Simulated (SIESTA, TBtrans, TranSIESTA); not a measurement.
# 1 layer of Ag in Ta(110), on the host's in-plane sites: electron transport, first of a series, part 2 of 2

How does the conductance change along a series of junctions, the first being 1 layer of Ag in Ta(110), on the host's in-plane sites? The current runs along the third cell vector; the first and last atoms are layers of the leads.

SIESTA 5.4.2, TranSIESTA 5.4.2 and TBtrans 5.4.2; PBEsol, numerical atomic orbitals (DZP), PseudoDojo norm-conserving files converted to PSML; Green functions with half-infinite leads (the session's first sound run).

So far, conductance (G₀): step 4 (transmission at zero bias, 14 atoms, case layers 1) 0.511; step 6 (2 layers of Ag in Ta(110), on the host's in-plane sites, case …) 0.545; step 8 (16 atoms, case layers 3) 0.418.

**10. T(E) at 0 V, 16 atoms, case layers 4**

This step: PBEsol, numerical atomic orbitals (DZP), PseudoDojo norm-conserving files converted to PSML; open system by non-equilibrium Green functions (TBtrans 5.4.2).

The input, TBT.fdf:

```
TS.Voltage 0 eV
%block TBT.k
  16 0 0 0.0
  0 18 0 0.0
  0 0 1 0.0
%endblock TBT.k
%block TBT.Contour.line
  from -1.02 eV to 1.02 eV
  delta 0.04 eV
  method mid-rule
%endblock TBT.Contour.line
TBT.T.Bulk true
TBT.DOS.Gf true
TBT.T.Eig 0
TBT.Elecs.Eta 0.0001 eV
%include DEV.fdf
```

Run with:

```
$ OMP_NUM_THREADS=1 mpirun -n 4 tbtrans TBT.fdf > s3.tbt0.out
```

It took 99 s on 4 MPI ranks of Arm Neoverse V1, shared host; peak memory 0.2 GiB.

One spin. The transmission by energy, zero at the Fermi level:

```csv
energy (eV),transmission
-1.000,0.298
-0.920,0.319
-0.800,0.272
-0.720,0.270
-0.600,0.251
-0.520,0.289
-0.440,0.280
-0.320,0.354
-0.240,0.407
-0.160,0.420
-0.040,0.391
0.000,0.361
0.040,0.349
0.160,0.317
0.240,0.309
0.320,0.281
0.440,0.299
0.520,0.274
0.600,0.223
0.720,0.193
0.800,0.145
0.920,0.123
1.000,0.118
```

The conductance is 0.369 G0, 28 % under that of the case layers 1. Per area that is a resistance of 0.00273 Ω µm², or 2.17 fΩ m² once the contact resistance of the lead's 1.805 channels (thermal mean) is taken off.

**11. Self-consistent junction, 0 V, 18 atoms, case layers 5**

This step: PBEsol, numerical atomic orbitals (DZP), PseudoDojo norm-conserving files converted to PSML; open system by non-equilibrium Green functions (TranSIESTA 5.4.2).

System of this step: 5 layers of Ag in Ta(110), on the host's in-plane sites. The cell holds 18 atoms: 13 Ta and 5 Ag. Its edges and angles: a = 3.320 Å, b = 2.875 Å, c = 41.982 Å, α = 90.0°, β = 90.0°, γ = 54.7°. Regions: left electrode layer, 4 atoms (4 Ta); scattering region, 10 atoms (5 Ta and 5 Ag); right electrode layer, 4 atoms (4 Ta). The structure's axis is c.

Changed here: layers 5.

The input, DEV.fdf:

```
SystemLabel DEV
NumberOfAtoms 18
NumberOfSpecies 2
%block ChemicalSpeciesLabel
  1 73 Ta
  2 47 Ag
%endblock ChemicalSpeciesLabel
LatticeConstant 1.0 Ang
%block LatticeVectors
  3.320000 0.000000 0.000000
  1.660000 2.347595 0.000000
  0.000000 0.000000 41.981593
%endblock LatticeVectors
AtomicCoordinatesFormat Ang
%block AtomicCoordinatesAndAtomicSpecies
  0.000000 0.000000 1.173797 1
  1.660000 0.000000 3.521392 1
  0.000000 0.000000 5.868986 1
  1.660000 0.000000 8.216581 1
  0.000000 0.000000 10.564175 1
  1.660000 0.000000 12.911770 1
  0.000000 0.000000 15.231853 2
  1.660000 0.000000 17.524426 2
  0.000000 0.000000 19.816999 2
  1.660000 0.000000 22.109572 2
  0.000000 0.000000 24.402145 2
  1.660000 0.000000 26.722228 1
  0.000000 0.000000 29.069823 1
  1.660000 0.000000 31.417417 1
  0.000000 0.000000 33.765012 1
  1.660000 0.000000 36.112606 1
  0.000000 0.000000 38.460201 1
  1.660000 0.000000 40.807795 1
%endblock AtomicCoordinatesAndAtomicSpecies
XC.Functional GGA
XC.Authors PBEsol
PAO.BasisSize DZP
PAO.EnergyShift 0.01 Ry
PAO.SplitNorm 0.15
Mesh.Cutoff 300 Ry
ElectronicTemperature 300 K
Spin non-polarized
MaxSCFIterations 200
SCF.MustConverge true
SCF.DM.Tolerance 0.002
SCF.H.Tolerance 0.03 eV
TS.SCF.DM.Tolerance 0.0001
TS.SCF.H.Tolerance 2.205e-04 Ry
SCF.Mixer.Method Pulay
SCF.Mixer.Weight 0.05
SCF.Mixer.History 10
WriteMullikenPop 1
%block kgrid.MonkhorstPack
  8 0 0 0.0
  0 10 0 0.0
  0 0 2 0.0
%endblock kgrid.MonkhorstPack
%block TS.Elecs
  Left
  Right
%endblock TS.Elecs
%block TS.Elec.Left
  HS ELEC.TSHS
  DM-init bulk
  chemical-potential Left
  semi-inf-direction -A3
  electrode-position 1
  bulk true
  Eta 0.0001 eV
  Out-of-core true
  tbt.Out-of-core false
%endblock TS.Elec.Left
%block TS.Elec.Right
  HS ELEC.TSHS
  DM-init bulk
  chemical-potential Right
  semi-inf-direction +A3
  electrode-position end -1
  bulk true
  Eta 0.0001 eV
  Out-of-core true
  tbt.Out-of-core false
%endblock TS.Elec.Right
%block TS.ChemPots
  Left
  Right
%endblock TS.ChemPots
%block TS.ChemPot.Left
  mu V/2
  contour.eq
    begin
      C-Left
      T-Left
    end
%endblock TS.ChemPot.Left
%block TS.Contour.C-Left
  part circle
  from -110.0 eV + V/2 to -10 kT + V/2
  points 40
  method g-legendre
%endblock TS.Contour.C-Left
%block TS.Contour.T-Left
  part tail
  from prev to inf
  points 10
  method g-fermi
%endblock TS.Contour.T-Left
%block TS.ChemPot.Right
  mu -V/2
  contour.eq
    begin
      C-Right
      T-Right
    end
%endblock TS.ChemPot.Right
%block TS.Contour.C-Right
  part circle
  from -110.0 eV - V/2 to -10 kT - V/2
  points 40
  method g-legendre
%endblock TS.Contour.C-Right
%block TS.Contour.T-Right
  part tail
  from prev to inf
  points 10
  method g-fermi
%endblock TS.Contour.T-Right
TS.Elecs.Neglect.Principal true
TS.Contours.Eq.Pole 2.5 eV
%block TS.Contours.nEq
  neq
%endblock TS.Contours.nEq
%block TS.Contour.nEq.neq
  part line
  from -|V|/2 - 5 kT to |V|/2 + 5 kT
  delta 0.02 eV
  method mid-rule
%endblock TS.Contour.nEq.neq
Diag.ParallelOverK true
SaveElectrostaticPotential true
DM.UseSaveDM true
SolutionMethod transiesta
TS.Voltage 0 eV
TS.SCF.dQ.Converge false
TS.Contours.nEq.Eta 0.005 eV
```

Run with:

```
$ OMP_NUM_THREADS=1 mpirun -n 4 siesta DEV.fdf > s4.scf0.out
```

It took 5.9 min on 4 MPI ranks; peak memory 1.1 GiB.

The open region is not held to a fixed charge; it ends 6.3e-5 electron under neutrality, which is small.

**12. T(E) at 0 V, 18 atoms, case layers 5**

This step: PBEsol, numerical atomic orbitals (DZP), PseudoDojo norm-conserving files converted to PSML; open system by non-equilibrium Green functions (TBtrans 5.4.2).

TBT.fdf is that of step 10.

Run with:

```
$ OMP_NUM_THREADS=1 mpirun -n 4 tbtrans TBT.fdf > s4.tbt0.out
```

It took 100 s on 4 MPI ranks; peak memory 0.21 GiB.

One spin. Table of transmission by energy, zero at the Fermi level:

```csv
energy (eV),transmission
-1.000,0.195
-0.960,0.196
-0.880,0.218
-0.840,0.212
-0.800,0.213
-0.720,0.241
-0.680,0.250
-0.640,0.253
-0.560,0.295
-0.520,0.318
-0.440,0.327
-0.400,0.343
-0.360,0.326
-0.280,0.364
-0.240,0.367
-0.200,0.361
-0.120,0.398
-0.080,0.405
-0.040,0.390
0.000,0.377
0.040,0.372
0.080,0.360
0.120,0.357
0.200,0.333
0.240,0.327
0.280,0.314
0.360,0.297
0.400,0.283
0.440,0.282
0.520,0.283
0.560,0.266
0.640,0.237
0.680,0.199
0.720,0.186
0.800,0.154
0.840,0.150
0.880,0.134
0.960,0.128
1.000,0.126
```

The conductance is 0.379 G0, 26 % under that of the case layers 1. Per area that is a resistance of 0.00265 Ω µm², or 2.09 fΩ m² once the contact resistance of the lead's 1.805 channels (thermal mean) is taken off.

**13. Self-consistent junction, 0 V, 18 atoms, case layers 6**

This step: PBEsol, numerical atomic orbitals (DZP), PseudoDojo norm-conserving files converted to PSML; open system by non-equilibrium Green functions (TranSIESTA 5.4.2).

System of this step: 6 layers of Ag in Ta(110), on the host's in-plane sites. The cell holds 18 atoms: 12 Ta and 6 Ag. Its edges and angles: a = 3.320 Å, b = 2.875 Å, c = 41.927 Å, α = 90.0°, β = 90.0°, γ = 54.7°. Regions: left electrode layer, 4 atoms (4 Ta); scattering region, 10 atoms (4 Ta and 6 Ag); right electrode layer, 4 atoms (4 Ta). The structure's axis is c.

Changed here: layers 6.

Edit DEV.fdf of step 11 so:

```diff
@@ -11,3 +11,3 @@
   1.660000 2.347595 0.000000
-  0.000000 0.000000 41.981593
+  0.000000 0.000000 41.926571
 %endblock LatticeVectors
@@ -26,9 +26,9 @@
   0.000000 0.000000 24.402145 2
-  1.660000 0.000000 26.722228 1
-  0.000000 0.000000 29.069823 1
-  1.660000 0.000000 31.417417 1
-  0.000000 0.000000 33.765012 1
-  1.660000 0.000000 36.112606 1
-  0.000000 0.000000 38.460201 1
-  1.660000 0.000000 40.807795 1
+  1.660000 0.000000 26.694717 2
+  0.000000 0.000000 29.014801 1
+  1.660000 0.000000 31.362395 1
+  0.000000 0.000000 33.709990 1
+  1.660000 0.000000 36.057584 1
+  0.000000 0.000000 38.405179 1
+  1.660000 0.000000 40.752774 1
 %endblock AtomicCoordinatesAndAtomicSpecies
```

Run with:

```
$ OMP_NUM_THREADS=1 mpirun -n 4 siesta DEV.fdf > s5.scf0.out
```

It took 5.3 min on 4 MPI ranks; peak memory 1.1 GiB.

The open region is not held to a fixed charge; it ends 3.4e-5 electron over neutrality, which is small.

**14. T(E) at 0 V, 18 atoms, case layers 6**

This step: PBEsol, numerical atomic orbitals (DZP), PseudoDojo norm-conserving files converted to PSML; open system by non-equilibrium Green functions (TBtrans 5.4.2).

TBT.fdf is that of step 12.

Run with:

```
$ OMP_NUM_THREADS=1 mpirun -n 4 tbtrans TBT.fdf > s5.tbt0.out
```

The job ended after 96 s (4 MPI ranks; peak memory 0.21 GiB).

One spin. Transmission against energy, zero at the Fermi level:

```csv
energy (eV),transmission
-1.000,0.231
-0.920,0.222
-0.880,0.212
-0.800,0.200
-0.720,0.222
-0.640,0.228
-0.600,0.240
-0.520,0.274
-0.440,0.267
-0.360,0.326
-0.320,0.367
-0.240,0.414
-0.160,0.402
-0.120,0.405
-0.040,0.412
0.000,0.397
0.040,0.375
0.120,0.339
0.160,0.319
0.240,0.314
0.320,0.287
0.360,0.276
0.440,0.265
0.520,0.256
0.600,0.218
0.640,0.204
0.720,0.179
0.800,0.135
0.880,0.116
0.920,0.114
1.000,0.115
```

The conductance is 0.392 G0, 23 % under that of the case layers 1. Per area that is a resistance of 0.00257 Ω µm², or 2.01 fΩ m² once the contact resistance of the lead's 1.805 channels (thermal mean) is taken off.

**15. The series together**

Results by setting:

```csv
case,conductance (G₀)
layers 1,0.5114
layers 2,0.5454
layers 3,0.4181
layers 4,0.3689
layers 5,0.3794
layers 6,0.3918
```

The runs together. Transmission against energy, zero at the Fermi level:

```csv
energy (eV),layers 1,layers 2,layers 3,layers 4,layers 5,layers 6
-1.000,0.443,0.252,0.216,0.298,0.195,0.231
-0.920,0.442,0.275,0.211,0.319,0.210,0.222
-0.880,0.450,0.287,0.218,0.295,0.218,0.212
-0.800,0.427,0.298,0.212,0.272,0.213,0.200
-0.680,0.425,0.321,0.208,0.262,0.250,0.215
-0.600,0.419,0.328,0.207,0.251,0.268,0.240
-0.520,0.472,0.374,0.240,0.289,0.318,0.274
-0.400,0.516,0.501,0.301,0.306,0.343,0.297
-0.280,0.572,0.605,0.392,0.395,0.364,0.410
-0.200,0.553,0.623,0.407,0.410,0.361,0.409
-0.120,0.553,0.591,0.428,0.415,0.398,0.405
0.000,0.513,0.546,0.417,0.361,0.377,0.397
0.120,0.456,0.469,0.414,0.332,0.357,0.339
0.200,0.424,0.405,0.388,0.308,0.333,0.308
0.280,0.404,0.371,0.366,0.292,0.314,0.301
0.400,0.356,0.326,0.306,0.303,0.283,0.269
0.520,0.328,0.298,0.278,0.274,0.283,0.256
0.600,0.312,0.244,0.255,0.223,0.244,0.218
0.680,0.295,0.205,0.223,0.201,0.199,0.183
0.800,0.251,0.172,0.166,0.145,0.154,0.135
0.920,0.219,0.132,0.131,0.123,0.136,0.114
1.000,0.231,0.136,0.117,0.118,0.126,0.115
```

**16. Trend over the series**

This step: conductance over a series of junctions (SIESTA post-processed).

The members are gathered to read the trend.

Conductance against layers:

```csv
layers,"conductance (G0 = 2e²/h, a cell)"
1.00,0.511
2.00,0.545
3.00,0.418
4.00,0.369
5.00,0.379
6.00,0.392
```

**17. Results**

* conductance, layers 1: 0.511 G₀
* conductance, layers 6: 0.392 G₀

What this shows: The conductance goes from 0.511 to 0.392 G0 as the number of layers goes from 1 to 6, not monotonically: its largest value, 0.545 G0, lies at 2 and its least, 0.369 G0, at 4. In the case layers 1 the junction passes 28 % of what the lead's channels allow. The geometry stands as built, unrelaxed; at zero bias the first case bears forces up to 0.77 eV/Å on atoms away from the electrode layers. In the case layers 4 T(E) doesn't run one way near the Fermi level; it lies from 0.35 to 0.41 within 0.08 eV. The transverse mesh and the energy step were not refined, so the conductance is not shown to be converged. TranSIESTA warns that the electrodes have fewer than the 20 k-points along the current that it recommends. The film keeps the host's in-plane lattice and layer stacking, a strained phase that need not be stable. bcc stacking is not the stable structure of Ag, so the film is a hypothetical or metastable phase. Spin-orbit coupling is left out. Of the session's 22 records, 8 are not shown: repeated electrode runs and relaxations, cycles of the same form as earlier ones, some side tests of settings, or summaries that rest on unsound runs.

[Logs are printed without paths, hosts, clocks, repeated set-up lines and the standing remarks that a program may print on its own settings, such as how far it seeks lower states.]

[Hosts, paths, dates, database ids (printed as entryN), source tags and the programs' standing remarks are cut or masked in the printed files.]
